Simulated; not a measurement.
# Phonon-limited resistivity of MnRe2 in the C11b ordering

How good a conductor is MnRe2 in the C11b ordering when only phonons scatter, and how much computing does the answer need?

Calculated with an electronic-structure code; DFT PBE, scalar-relativistic, plane waves, PAW.

This is a report of a sequence of runs, with most program output left out.

The structure was built from a prototype and need not be the compound's stable phase.

### 1. The starting structure

Symmetry: I4/mmm, No. 139, tetragonal system. Conventional cell: a = 3.027 Å, b = 3.027 Å, c = 9.081 Å, α = 90.00°, β = 90.00°, γ = 90.00°. Nearest to Mn lie 8 Re at 2.62 Å. Re has 4 Re at 2.62 Å and 4 Mn at 2.62 Å nearest. Farther neighbours are not listed.

As a file:

```cif
data_structure
_symmetry_space_group_name_H-M 'I4/mmm'
_symmetry_Int_Tables_number 139
_cell_length_a 3.0271
_cell_length_b 3.0271
_cell_length_c 9.0812
_cell_angle_alpha 90.000
_cell_angle_beta 90.000
_cell_angle_gamma 90.000
_cell_volume 83.21
loop_
_atom_site_label
_atom_site_type_symbol
_atom_site_symmetry_multiplicity
_atom_site_Wyckoff_symbol
_atom_site_fract_x
_atom_site_fract_y
_atom_site_fract_z
_atom_site_occupancy
Mn1 Mn 2 a 0.00000 0.00000 0.00000 1
Re1 Re 4 e 0.00000 0.00000 0.33333 1
```

### 2. Relaxation

Lattice constant and positions set the bands and the force constants, so the cell is relaxed first.

File input.yaml:

```yaml
crystal:
  lattice:
    - [3.02705, 0.0, 0.0]
    - [0.0, 3.02705, 0.0]
    - [1.51353, 1.51353, 4.54058]
  atoms:
    - { symbol: Mn, position: [0.0, 0.0, 0.0], spin: 2.92 }
    - { symbol: Re, position: [0.66666667, 0.66666667, 0.66666667] }
    - { symbol: Re, position: [0.33333333, 0.33333333, 0.33333333] }
kpoints:
  mp_grid: { grid: [10, 10, 10] }
hamiltonian:
  xc: pbe
scf:
  occupations: { method: gaussian, width: 0.1 }
output:
  forces: true
  stress: true
  eigenvalues: true
  populations: true
magnetization:
  spin_polarized: true
relax:
  adjacent_minimum: "off"
  f_tol: 0.005
  max_steps: 80
  cell: { stress_tol: 0.05 }
```

Run with:

```console
$ dft run input.yaml --threads 4 --pin off --max-ram 8192MiB --backend cpu --events-out ev --progress --plain --runs-dir out
```

Wall time 21 s (4 threads of Arm Neoverse V2, shared host); peak memory 0.51 GiB; 76 s of CPU time.

The steps of the relaxation:

| step | energy less that of the first step (eV) | largest force component (eV/Å) | pressure (GPa) | volume (Å³) |
| --- | --- | --- | --- | --- |
| 1 | 0.0000 | 0.4508 | 7.20 | 41.61 |
| 2 | 0.0092 | 0.4921 | -8.85 | 43.72 |
| 3 | -0.0349 | 0.0204 | -0.27 | 42.48 |
| 4 | -0.0363 | 0.0115 | -0.12 | 42.45 |
| 5 | -0.0363 | 0.0024 | 0.00 | 42.44 |
| 6* | -0.0371 | 0.0025 | 0.00 | 42.44 |

Relaxation steps marked * repeat the geometry before them on a plane-wave basis chosen anew for their cell, so energy and pressure can jump there. Relaxation step 2 was tried and not accepted.

Forces are held to the 16 operations that the run works with; a distortion that breaks them can't arise in this run.

| conventional cell, symmetrised | before | after | change |
| --- | --- | --- | --- |
| a (Å) | 3.027 | 3.082 | +1.8 % |
| b (Å) | 3.027 | 3.082 | +1.8 % |
| c (Å) | 9.081 | 8.938 | -1.6 % |
| volume (Å³/atom) | 13.87 | 14.15 | +2.0 % |

The atoms that moved most (Å, as changes of fractional coordinates times the final cell):

| atom | dx | dy | dz | length |
| --- | --- | --- | --- | --- |
| Re3 | 0.000 | 0.000 | -0.012 | 0.012 |
| Re2 | 0.000 | 0.000 | 0.012 | 0.012 |

The relaxed structure:

```xyz
3
Lattice="3.0816 0.0000 0.0000 0.0000 3.0816 0.0000 1.5408 1.5408 4.4691" Properties=species:S:1:pos:R:3 pbc="T T T"
Mn    0.0000    0.0000    0.0000
Re    3.0816    3.0816    2.9912
Re    1.5408    1.5408    1.4779
```

This step gave:

```yaml
magnetization: 2.825 μB
absolute_magnetization: 2.958 μB
site_moments: 2.638, 0.05649, 0.05649 μB
pressure: -4.67e-4 GPa
volume_per_atom: 14.15 Å³
metallic_on_mesh: yes
gap_on_the_k_mesh: 0 eV
```

The largest force is now 0.0025 eV/Å and the largest stress component 9.0e-4 GPa.

### 3. Tight relaxation

Phonons are second derivatives about the minimum, so the remaining forces must be small: the thresholds are tightened.

input.yaml, the sections that differ from step 2:

```yaml
crystal:
  lattice:
    - [3.0815567146, 0.0, -1.6967e-06]
    - [0.0, 3.0815567146, -1.6967e-06]
    - [1.540780818, 1.540780818, 4.4691400165]
  atoms:
    - { symbol: Mn, position: [0.0, 0.0, 0.0], spin: 2.9 }
    - { symbol: Re, position: [0.6653477789, 0.6653477789, 0.6693044422] }
    - { symbol: Re, position: [0.3346522211, 0.3346522211, 0.3306955578] }
scf:
  occupations: { method: gaussian, width: 0.15 }
relax:
  adjacent_minimum: "off"
  f_tol: 0.001
  max_steps: 60
  cell: { stress_tol: 0.01 }
# kpoints, hamiltonian, output, magnetization: as in step 2
```

The job ended after 17 s (4 threads; peak memory 0.51 GiB; 64 s of CPU time).

Little changed from the start: no atom moved by 0.005 Å and no cell edge by 0.1 %.

Numbers from this step:

- magnetization: 2.813 μB
- absolute magnetization: 2.945 μB
- site moments: 2.627, 0.05681, 0.05681 μB
- pressure: 5.51e-5 GPa
- volume per atom: 14.14 Å³

The largest force is now 4.0e-5 eV/Å and the largest stress component 1.7e-4 GPa, small enough for phonons.

### 4. Lattice stability: q 2×2×2, k 6×6×6

Couplings are defined for a stable lattice alone, so phonons come first.

File input.yaml:

```yaml
crystal:
  lattice:
    - [3.0818591573, 0.0, -1.6969e-06]
    - [0.0, 3.0818591573, -1.6969e-06]
    - [1.5409320384, 1.5409320384, 4.4673157113]
  atoms:
    - { symbol: Mn, position: [0.0, 0.0, 0.0], spin: 2.89 }
    - { symbol: Re, position: [0.6652704973, 0.6652704973, 0.6694590054] }
    - { symbol: Re, position: [0.3347295027, 0.3347295027, 0.3305409946] }
kpoints:
  mp_grid: { grid: [6, 6, 6] }
hamiltonian:
  xc: pbe
scf:
  occupations: { method: gaussian, width: 0.15 }
output:
  eigenvalues: true
  populations: true
magnetization:
  spin_polarized: true
phonons:
  method: dfpt
  qmesh: [2, 2, 2]
  temperatures: { t_max: 1000, t_step: 50 }
  qpath:
    path:
      - [[0.0, 0.0, 0.0], [0.5, 0.5, 0.5], [0.5, 0.5, 0.75], [0.5, 0.0, 0.5], [0.0, 0.0, 0.0], [0.0, 0.0, 0.5], [0.44051027, 0.0, 0.72025514]]
      - [[0.55948973, 0.0, 0.27974486], [0.0, 0.0, 0.0]]
      - [[0.5, 0.5, 0.5], [0.55948973, 0.44051027, 0.5]]
      - [[0.44051027, 0.44051027, 0.94051027], [0.0, 0.0, 0.5]]
    npoints: 10
```

Elapsed: 91 s, on 4 threads; peak memory 1.1 GiB.

This step gave:

```yaml
magnetization: 2.825 μB
absolute_magnetization: 2.973 μB
site_moments: 2.659, 0.05147, 0.05147 μB
zero_point_energy: 0.08452 eV/cell
share_of_imaginary_modes_in_the_plain_interpolation_between_solved_wavevectors: 0
highest_frequency_solved_or_plainly_interpolated: 256.8 cm⁻¹
debye_temperature_second_moment: 302 K
```

Solved on the 2×2×2 mesh alone; all other wavevectors are interpolated. The phonon branches at the labelled points (cm⁻¹):

| point | branch 1 | branch 2 | branch 3 | branch 4 | branch 5 | branch 6 | branch 7 | branch 8 | branch 9 |
| --- | --- | --- | --- | --- | --- | --- | --- | --- | --- |
| Γ | 0 | 0 | 0 | 130 | 130 | 167 | 197 | 197 | 257 |
| halfway | 73 | 90 | 94 | 111 | 160 | 163 | 221 | 225 | 240 |
| X | 65 | 111 | 127 | 136 | 147 | 176 | 214 | 245 | 248 |
| halfway | 70 | 100 | 130 | 144 | 146 | 172 | 214 | 246 | 247 |
| P | 83 | 83 | 135 | 138 | 161 | 161 | 215 | 247 | 247 |
| halfway | 92 | 93 | 104 | 136 | 148 | 154 | 225 | 230 | 249 |
| N | 36 | 102 | 117 | 117 | 136 | 169 | 192 | 238 | 252 |
| halfway | 79 | 87 | 96 | 125 | 129 | 145 | 190 | 226 | 247 |
| Γ | 0 | 0 | 0 | 130 | 130 | 167 | 197 | 197 | 257 |
| halfway | 56 | 56 | 65 | 128 | 128 | 158 | 187 | 187 | 234 |
| M | 87 | 87 | 105 | 122 | 122 | 145 | 176 | 176 | 205 |
| halfway | 66 | 79 | 99 | 118 | 150 | 150 | 184 | 211 | 215 |
| S | 61 | 67 | 112 | 119 | 150 | 167 | 193 | 236 | 247 |
| jump to S0 | 61 | 67 | 112 | 119 | 150 | 167 | 193 | 236 | 247 |
| halfway | 92 | 93 | 96 | 121 | 130 | 142 | 190 | 234 | 249 |
| Γ | 0 | 0 | 0 | 130 | 130 | 167 | 197 | 197 | 257 |
| jump to X | 65 | 111 | 127 | 136 | 147 | 176 | 214 | 245 | 248 |
| halfway | 67 | 111 | 128 | 135 | 146 | 174 | 215 | 245 | 248 |
| R | 72 | 112 | 129 | 134 | 143 | 167 | 218 | 244 | 247 |
| jump to G | 72 | 112 | 129 | 134 | 143 | 167 | 218 | 244 | 247 |
| halfway | 78 | 92 | 105 | 122 | 134 | 150 | 216 | 217 | 220 |
| M | 87 | 87 | 105 | 122 | 122 | 145 | 176 | 176 | 205 |

Lowest modes at the softest wavevector of the mesh. The modes at q = (0.500, 0.000, 0.000) (shares of kinetic energy by element, %):

| mode | frequency (cm⁻¹) | Mn % | Re % |
| --- | --- | --- | --- |
| 1 | 35.8 | 22 | 78 |
| 2 | 102.0 | 0 | 100 |
| 3 | 116.8 | 6 | 94 |
| 4 | 117.4 | 0 | 100 |
| 5 | 135.9 | 32 | 68 |
| 6 | 169.2 | 0 | 100 |

Displacements in mode 1 (35.8 cm⁻¹), the largest set to 1, in the home cell:
```
Mn1 -0.76  0.00  1.00
Re2 -0.67  0.00  0.61
Re3  0.67  0.00 -0.61
```

Displacements in mode 5 (135.9 cm⁻¹), the largest set to 1, in the home cell:
```
Mn1  0.53  0.00  1.00
Re2 -0.35  0.00 -0.53
Re3  0.35  0.00  0.53
```

Among the solved wavevectors the lowest mode, translations apart, is 35.8 cm⁻¹, so these are real on this k mesh.

### 5. Electron–phonon run: q 2×2×2, k 6×6×6, scattering 8×8×8

A first run on coarse meshes.

Changes to input.yaml since step 4:

```diff
@@ -31 +31,5 @@
     npoints: 10
+  electrical_resistivity:
+    mesh: [8, 8, 8]
+    temperatures: [20.0, 50.0, 77.0, 100.0, 150.0, 200.0, 300.0, 400.0, 600.0, 800.0]
+  electron_occupations: "off"
```

The job ended after 3.2 min (4 threads; peak memory 1.1 GiB; 12 min of CPU time).

Numbers from this step:

| Property | Result |
| --- | --- |
| resistivity at 300 K | 33.14 μΩ cm, mean of the axes |
| resistivity times mean free path | 8.346, 8.346, 8.01 × 10⁻¹⁶ Ω m² (xx, yy, zz) |
| coupling constant λ, spin up | 1.39 |
| coupling constant λ, spin down | 0.5902 |
| log mean phonon energy ħω_log, spin up | 12.98 meV |
| log mean phonon energy ħω_log, spin down | 15.75 meV |
| density of states at the Fermi level, spin up | 1.83 states/eV a spin and cell |
| density of states at the Fermi level, spin down | 0.8984 states/eV a spin and cell |
| transport coupling constant λ_tr, spin up | 1.501, 1.501, 1.255 (xx, yy, zz) |
| transport coupling constant λ_tr, spin down | 0.5982, 0.5982, 0.6282 (xx, yy, zz) |
| Drude plasma energy, spin up | 3.286, 3.286, 3.234 eV (xx, yy, zz) |
| Drude plasma energy, spin down | 4.069, 4.069, 4.287 eV (xx, yy, zz) |

Phonon-limited, linearised Boltzmann equation on a 8x8x8 mesh. The resistivity by temperature; values in μΩ cm:

| temperature (K) | along x | along z |
| --- | --- | --- |
| 20 | 0.0594 | 0.0537 |
| 50 | 1.77 | 1.58 |
| 77 | 4.86 | 4.38 |
| 100 | 7.89 | 7.13 |
| 150 | 14.6 | 13.2 |
| 200 | 21.3 | 19.3 |
| 300 | 34.2 | 31.0 |
| 400 | 46.8 | 42.3 |
| 600 | 70.9 | 64.2 |
| 800 | 93.9 | 85.4 |

By its own test the run is not converged in the mesh. λ = 1.13 and 33.1 μΩ cm at 300 K. The run's own test puts 70 % between its two finest meshes on the component of the resistivity at 300 K that moves most, so it is not converged. By the run's own test λ of one spin channel moves by 16 % between its two finest scattering meshes.

[end of part 1 of 2]

[Logs are printed without paths, hosts, clocks, repeated set-up lines and the standing remarks that a program may print on its own settings, such as how far it seeks lower states.]

[Hosts, paths, dates, database ids (printed as entryN), source tags and the programs' standing remarks are cut or masked in the printed files.]
